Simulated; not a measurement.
## Pt2SeS (built on the sites of a database entry of PtS): phonon inputs changed

Aim: a phonon run on Pt2SeS (built on the sites of a database entry of PtS) at the usual settings, then tests of other inputs against it.

Main program and level: unnamed code; DFT LDA, scalar-relativistic, plane waves, PAW.

Most raw output is cut from this account.

The structure was built from a prototype and need not be the compound's stable phase.

### 1. Set-up

Symmetry: P-4m2, No. 115, tetragonal system. Conventional cell: a = 3.527 Å, b = 3.527 Å, c = 6.214 Å, α = 90.00°, β = 90.00°, γ = 90.00°. Pt has 2 S at 2.31 Å and 2 Se at 2.40 Å nearest. Nearest to S lie 4 Pt at 2.31 Å. Nearest to Se lie 4 Pt at 2.40 Å. Farther neighbours and most contacts between anions are not listed.

### 2. Linear response at the zone centre

The cell comes from relaxations at this level that are not shown. The zone centre comes first: it holds the modes that light can see, as far as symmetry allows. The response to a homogeneous field gives the Born charges and the dielectric tensor.

input.yaml

```yaml
crystal:
  lattice:
    - [3.527125041, 0.0, 0.0]
    - [0.0, 3.527125041, 0.0]
    - [0.0, 0.0, 6.2144618652]
  atoms:
    - { symbol: Pt, position: [0.0, 0.5, 0.0109327239] }
    - { symbol: Pt, position: [0.5, 0.0, 0.4890672761] }
    - { symbol: S, position: [0.0, 0.0, 0.25] }
    - { symbol: Se, position: [0.0, 0.0, 0.75] }
kpoints:
  mp_grid: { grid: [8, 8, 6] }
hamiltonian:
  xc: lda
scf:
  occupations: { method: fixed }
output:
  eigenvalues: true
phonons:
  method: dfpt
  dielectric: true
  rigid_motions: translations
```

On the command line:

```console
$ dft run input.yaml --threads 8 --pin off --max-ram 14336MiB --backend cpu --events-out ev --progress --plain --runs-dir out
```

Elapsed: 65 s, on 8 threads of Intel Xeon Platinum 8488C (Sapphire Rapids), shared host; peak memory 2.3 GiB.

This step gave:

| Quantity | Value |
| --- | --- |
| gap on the k-mesh | 0.2723 eV |
| volume per atom | 19.33 Å³ |
| sum-rule residual before enforcement | 8.20e-5 eV/Å² |
| miss of the charge sum rule | 0.003736 e |
| estimated error of the dielectric tensor | 0.3109 |
| estimated error of the Born charges | 0.03587 e |
| point group | -42m |
| highest optical mode at the zone centre (no LO-TO term) | 442.7 cm⁻¹ |
| lowest optical zone-centre mode | 99.72 cm⁻¹ |
| mean high-frequency dielectric constant | 16.41 |
| largest Born charge (third of the trace) | 1.051 e |
| mean static dielectric constant | 17.99 |
| top of the zone-centre spectrum with the field | 444.3 cm⁻¹ |

Without the LO-TO term. Patterns of degenerate modes are one choice out of their space. Modes at Γ, with each element's share of the kinetic energy:

| mode | frequency (cm⁻¹) | symmetry | Pt % | S % | Se % |
| --- | --- | --- | --- | --- | --- |
| 1 | 0.0 | acoustic | 78 | 6 | 16 |
| 2 | 0.0 | acoustic | 78 | 6 | 16 |
| 3 | 0.0 | acoustic | 78 | 6 | 16 |
| 4 | 99.7 | E | 95 | 1 | 4 |
| 5 | 99.7 | E | 95 | 1 | 4 |
| 6 | 166.6 | A1 | 100 | 0 | 0 |
| 7 | 233.5 | E | 11 | 14 | 74 |
| 8 | 233.5 | E | 11 | 14 | 74 |
| 9 | 292.3 | B2 | 18 | 0 | 82 |
| 10 | 370.4 | E | 16 | 79 | 6 |
| 11 | 370.4 | E | 16 | 79 | 6 |
| 12 | 442.7 | B2 | 4 | 93 | 3 |

Displacements in mode 5 (99.7 cm⁻¹), the largest set to 1:
```
Pt1 -0.04 -0.79  0.00
Pt2  0.03  1.00  0.00
S3   0.01 -0.26  0.00
Se4  0.02 -0.43  0.00
```

Displacements in mode 11 (370.4 cm⁻¹), the largest set to 1:
```
Pt1  0.00 -0.17  0.00
Pt2  0.01 -0.06  0.00
S3  -0.08  1.00  0.00
Se4 -0.01  0.17  0.00
```

Before it was imposed, the acoustic sum rule was missed by 8.2e-5 eV/Å² and the charge sum rule by 0.0037 e. Small misses are needed for a sound result but don't prove that mesh and cutoff are converged. The lowest optical mode is real, 99.7 cm⁻¹.

The log warns of the k mesh: “the force constants stand on the 8×8×6 k-mesh, whose period is 9.38 times the interband length at k = (-0.5000, -0.5000, 0.0000), direct gap 0.272 eV, under 14: take them and everything formed from them as unconverged”.

### 3. Phonons on a q mesh

Stability and thermal properties need the whole zone. Linear response on a 2×2×2 q mesh gives force constants as far as a supercell of that size would, and the tensors from the zone-centre run are typed in so that the long-range dipole term is interpolated apart.

input.yaml, the sections that differ from step 2:

```yaml
phonons:
  method: dfpt
  qmesh: [2, 2, 2]
  temperatures: { t_max: 1000, t_step: 50 }
  qpath:
    path:
      - [[0.0, 0.0, 0.0], [0.0, 0.5, 0.0], [0.5, 0.5, 0.0], [0.0, 0.0, 0.0], [0.0, 0.0, 0.5], [0.0, 0.5, 0.5], [0.5, 0.5, 0.5], [0.0, 0.0, 0.5]]
      - [[0.0, 0.5, 0.0], [0.0, 0.5, 0.5]]
      - [[0.5, 0.5, 0.0], [0.5, 0.5, 0.5]]
    npoints: 10
  non_analytic_term:
    high_frequency_dielectric_tensor: [[13.7804, 0.0, 0.0], [0.0, 13.7804, 0.0], [0.0, 0.0, 21.6706]]
    born_effective_charges:
      - { species: Pt, tensor: [[-2.2828, 0.0, 0.0], [0.0, 0.3545, 0.0], [0.0, 0.0, -1.0477]] }
      - { species: Pt, tensor: [[0.3545, 0.0, 0.0], [0.0, -2.2828, 0.0], [0.0, 0.0, -1.0477]] }
      - { species: S, tensor: [[0.7718, 0.0, 0.0], [0.0, 0.7718, 0.0], [0.0, 0.0, 1.2546]] }
      - { species: Se, tensor: [[1.1564, 0.0, 0.0], [0.0, 1.1564, 0.0], [0.0, 0.0, 0.8408]] }
    source: "zone-centre run at this cell"
# crystal, kpoints, hamiltonian, scf, output: as in step 2
```

Elapsed: 1.7 min, on 8 threads; peak memory 1.1 GiB.

This step gave:

```
sum-rule residual before enforcement                    : 3.97e-5 eV/Å²
lowest frequency on the path                            : -25.43 cm⁻¹
highest frequency on the path or at a solved wavevector : 444.3 cm⁻¹
lowest mode on the q mesh (acoustic modes at Γ apart)   : -25.43 cm⁻¹
```

Frequencies (cm⁻¹) solved at each irreducible wavevector; negative means imaginary. Frequencies by wavevector, by row:

| q in reciprocal lattice units | star | mode 1 | mode 2 | mode 3 | mode 4 | mode 10 | mode 11 | mode 12 |
| --- | --- | --- | --- | --- | --- | --- | --- | --- |
| 0 0 0 | 1 | 0 | 0 | 0 | 99.7 | 370.4 | 370.4 | 442.7 |
| 0 0 -0.5 | 1 | 27.2 | 27.2 | 87.7 | 87.7 | 350.9 | 350.9 | 441.9 |
| 0 -0.5 0 | 2 | 31.6 | 72.2 | 89.5 | 109.9 | 353.5 | 376.6 | 418.6 |
| 0 -0.5 -0.5 | 2 | 24.6 | 64.2 | 100.1 | 108.3 | 367.4 | 375.1 | 423.3 |
| -0.5 -0.5 0 | 1 | -25.4 | 108 | 131.6 | 131.6 | 375.5 | 375.5 | 400.7 |
| -0.5 -0.5 -0.5 | 1 | 61 | 68 | 118.3 | 118.3 | 375 | 375 | 391.3 |

Symmetry leaves 6 wavevectors to solve. The lowest mode among them, the acoustic zeros apart, lies at q = (-0.5, -0.5, 0) and is imaginary, 25.4i cm⁻¹, so the energy falls along it.

### 4. Test: SCF threshold 1e-05 eV

The change under test: SCF threshold 1e-05 eV. Left out, the threshold of a response run is 1e-10 eV or tighter, since second derivatives need a tighter ground state than energies do; the typed value is looser. Against the base run the input also has its own field response in place of the typed tensors and a cap on SCF iterations.

input.yaml, the sections that differ from step 3:

```yaml
scf:
  occupations: { method: fixed }
  max_iter: 100
  convergence: { dr2_threshold: 1.0e-05 }
phonons:
  method: dfpt
  dielectric: true
  rigid_motions: translations
  qmesh: [2, 2, 2]
  temperatures: { t_max: 1000, t_step: 50 }
  qpath:
    path:
      - [[0.0, 0.0, 0.0], [0.0, 0.5, 0.0], [0.5, 0.5, 0.0], [0.0, 0.0, 0.0], [0.0, 0.0, 0.5], [0.0, 0.5, 0.5], [0.5, 0.5, 0.5], [0.0, 0.0, 0.5]]
      - [[0.0, 0.5, 0.0], [0.0, 0.5, 0.5]]
      - [[0.5, 0.5, 0.0], [0.5, 0.5, 0.5]]
    npoints: 10
# crystal, kpoints, hamiltonian, output: as in step 3
```

The job ended after 2.8 min (8 threads; peak memory 2.3 GiB).

Numbers from this step:

```
gap on the k-mesh                                     : 0.2726 eV
sum-rule residual before enforcement                  : 0.01730 eV/Å²
miss of the charge sum rule                           : 0.004989 e
estimated error of the Born charges                   : 0.04620 e
lowest frequency on the path                          : -25.45 cm⁻¹
lowest mode on the q mesh (acoustic modes at Γ apart) : -25.45 cm⁻¹
```

Frequencies (cm⁻¹) solved at each irreducible wavevector; negative means imaginary. Frequencies by wavevector, by row:

| q in reciprocal lattice units | star | mode 1 | mode 2 | mode 3 | mode 4 | mode 10 | mode 11 | mode 12 |
| --- | --- | --- | --- | --- | --- | --- | --- | --- |
| 0 0 0 | 1 | 0 | 0 | 0 | 99.7 | 370.5 | 370.5 | 442.7 |
| 0 0 -0.5 | 1 | 27.2 | 27.2 | 87.7 | 87.7 | 350.9 | 350.9 | 441.9 |
| 0 -0.5 0 | 2 | 31.6 | 72.2 | 89.5 | 109.9 | 353.5 | 376.6 | 418.6 |
| 0 -0.5 -0.5 | 2 | 24.5 | 64.2 | 100.1 | 108.3 | 367.4 | 375.1 | 423.3 |
| -0.5 -0.5 0 | 1 | -25.4 | 108 | 131.6 | 131.6 | 375.5 | 375.5 | 400.7 |
| -0.5 -0.5 -0.5 | 1 | 61 | 68 | 118.3 | 118.3 | 375 | 375 | 391.3 |

Without the LO-TO term. Patterns of degenerate modes are one choice out of their space. The modes at Γ (shares of kinetic energy by element, %):

| mode | frequency (cm⁻¹) | symmetry | Pt % | S % | Se % |
| --- | --- | --- | --- | --- | --- |
| 1 | 0.0 | acoustic | 78 | 6 | 16 |
| 2 | 0.0 | acoustic | 78 | 6 | 16 |
| 3 | 0.0 | acoustic | 78 | 6 | 16 |
| 4 | 99.7 | E | 95 | 1 | 4 |
| 5 | 99.7 | E | 95 | 1 | 4 |
| 6 | 166.6 | A1 | 100 | 0 | 0 |
| 7 | 233.5 | E | 11 | 14 | 74 |
| 8 | 233.5 | E | 11 | 14 | 74 |
| 9 | 292.3 | B2 | 18 | 0 | 82 |
| 10 | 370.5 | E | 16 | 79 | 6 |
| 11 | 370.5 | E | 16 | 79 | 6 |
| 12 | 442.7 | B2 | 4 | 93 | 3 |

With SCF threshold 1e-05 eV the modes on the same q mesh, paired by rank, move by less than 0.1 cm⁻¹.

The log warns of the k mesh: “the force constants stand on the 8×8×6 k-mesh, whose period is 9.38 times the interband length at k = (-0.5000, -0.5000, 0.0000), direct gap 0.273 eV, under 14: take them and everything formed from them as unconverged”.

### 5. Test: coarser exchange-correlation grid

The change under test: coarser exchange-correlation grid. A coarse grid for exchange and correlation breaks translation symmetry slightly, which shows in the acoustic modes. Against the base run the input also has its own field response in place of the typed tensors.

Edit input.yaml of step 4 so:

```diff
@@ -16,4 +16,2 @@
   occupations: { method: fixed }
-  max_iter: 100
-  convergence: { dr2_threshold: 1.0e-05 }
 output:
@@ -32 +30,3 @@
     npoints: 10
+basis:
+  xc_grid: 1
```

Elapsed: 4.5 min, on 8 threads; peak memory 2.8 GiB; 33 min of CPU time.

This step gave:

| Quantity | Value |
| --- | --- |
| gap on the k-mesh | 0.2723 eV |
| sum-rule residual before enforcement | 2.74e-4 eV/Å² |
| miss of the charge sum rule | 0.003716 e |
| estimated error of the dielectric tensor | 0.3106 |
| estimated error of the Born charges | 0.03645 e |
| lowest frequency on the path | -25.43 cm⁻¹ |
| lowest mode on the q mesh (acoustic modes at Γ apart) | -25.43 cm⁻¹ |

Frequencies (cm⁻¹) solved at each irreducible wavevector; negative means imaginary. Frequencies by wavevector, by row:

| q in reciprocal lattice units | star | mode 1 | mode 2 | mode 3 | mode 4 | mode 10 | mode 11 | mode 12 |
| --- | --- | --- | --- | --- | --- | --- | --- | --- |
| 0 0 0 | 1 | 0 | 0 | 0 | 99.7 | 370.4 | 370.4 | 442.7 |
| 0 0 -0.5 | 1 | 27.2 | 27.2 | 87.7 | 87.7 | 350.9 | 350.9 | 441.9 |
| 0 -0.5 0 | 1 | 31.6 | 72.2 | 89.5 | 109.9 | 353.5 | 376.6 | 418.6 |
| 0 -0.5 -0.5 | 1 | 24.5 | 64.2 | 100.1 | 108.3 | 367.4 | 375.1 | 423.3 |
| -0.5 0 0 | 1 | 31.6 | 72.2 | 89.5 | 109.9 | 353.5 | 376.6 | 418.6 |
| -0.5 0 -0.5 | 1 | 24.5 | 64.2 | 100.1 | 108.3 | 367.4 | 375.1 | 423.3 |
| -0.5 -0.5 0 | 1 | -25.4 | 108 | 131.6 | 131.6 | 375.5 | 375.5 | 400.7 |
| -0.5 -0.5 -0.5 | 1 | 61 | 68 | 118.3 | 118.3 | 375 | 375 | 391.3 |

Without the LO-TO term. Patterns of degenerate modes are one choice out of their space. Modes at Γ, with each element's share of the kinetic energy:

| mode | frequency (cm⁻¹) | symmetry | Pt % | S % | Se % |
| --- | --- | --- | --- | --- | --- |
| 1 | 0.0 | acoustic | 78 | 6 | 16 |
| 2 | 0.0 | acoustic | 78 | 6 | 16 |
| 3 | 0.0 | acoustic | 78 | 6 | 16 |
| 4 | 99.7 | E | 95 | 1 | 4 |
| 5 | 99.7 | E | 95 | 1 | 4 |
| 6 | 166.6 | A1 | 100 | 0 | 0 |
| 7 | 233.5 | E | 11 | 14 | 74 |
| 8 | 233.5 | E | 11 | 14 | 74 |
| 9 | 292.3 | B2 | 18 | 0 | 82 |
| 10 | 370.4 | E | 16 | 79 | 5 |
| 11 | 370.4 | E | 16 | 79 | 5 |
| 12 | 442.7 | B2 | 4 | 93 | 3 |

With coarser exchange-correlation grid the modes at Γ move by less than 0.1 cm⁻¹.

The log warns of the k mesh: “the force constants stand on the 8×8×6 k-mesh, whose period is 9.38 times the interband length at k = (-0.5000, -0.5000, 0.0000), direct gap 0.272 eV, under 14: take them and everything formed from them as unconverged”.

### 6. Results

| Item | Value |
| --- | --- |
| highest optical mode at the zone centre (no LO-TO term), base | 443 cm⁻¹ |
| lowest optical zone-centre mode, base | 99.7 cm⁻¹ |
| highest optical mode at the zone centre (no LO-TO term), SCF threshold 1e-05 eV | 443 cm⁻¹ |
| lowest optical zone-centre mode, SCF threshold 1e-05 eV | 99.7 cm⁻¹ |
| highest optical mode at the zone centre (no LO-TO term), coarser exchange-correlation grid | 443 cm⁻¹ |
| lowest optical zone-centre mode, coarser exchange-correlation grid | 99.7 cm⁻¹ |

With SCF threshold 1e-05 eV the modes on the same q mesh, paired by rank, move by less than 0.1 cm⁻¹. With coarser exchange-correlation grid the modes at Γ move by less than 0.1 cm⁻¹. The base run itself has imaginary modes: it ran to its end, but the structure is not a minimum. With the field response the log warns that the k mesh is coarse for the force constants too, so the frequencies may not be converged. The q mesh stands for a supercell only 7.1 Å across, so branches between the solved wavevectors are rough. The program warns that the interpolation holds no quadrupole term, so branches close to Γ can be off in this crystal. In at least one run the field response is not settled by the k meshes in reach, so its dielectric tensor, Born charges and longitudinal modes are rough. Spin-orbit coupling is left out, which can matter for the heavy elements here. The starting cell was built on a prototype and not taken from a measurement, so the phase need not exist. These are harmonic frequencies at zero temperature: anharmonic shifts, linewidths and thermal expansion are left out.

[Logs are printed without paths, hosts, clocks, repeated set-up lines and the standing remarks that a program may print on its own settings, such as how far it seeks lower states.]

[Hosts, paths, dates, database ids (printed as entryN), source tags and the programs' standing remarks are cut or masked in the printed files.]
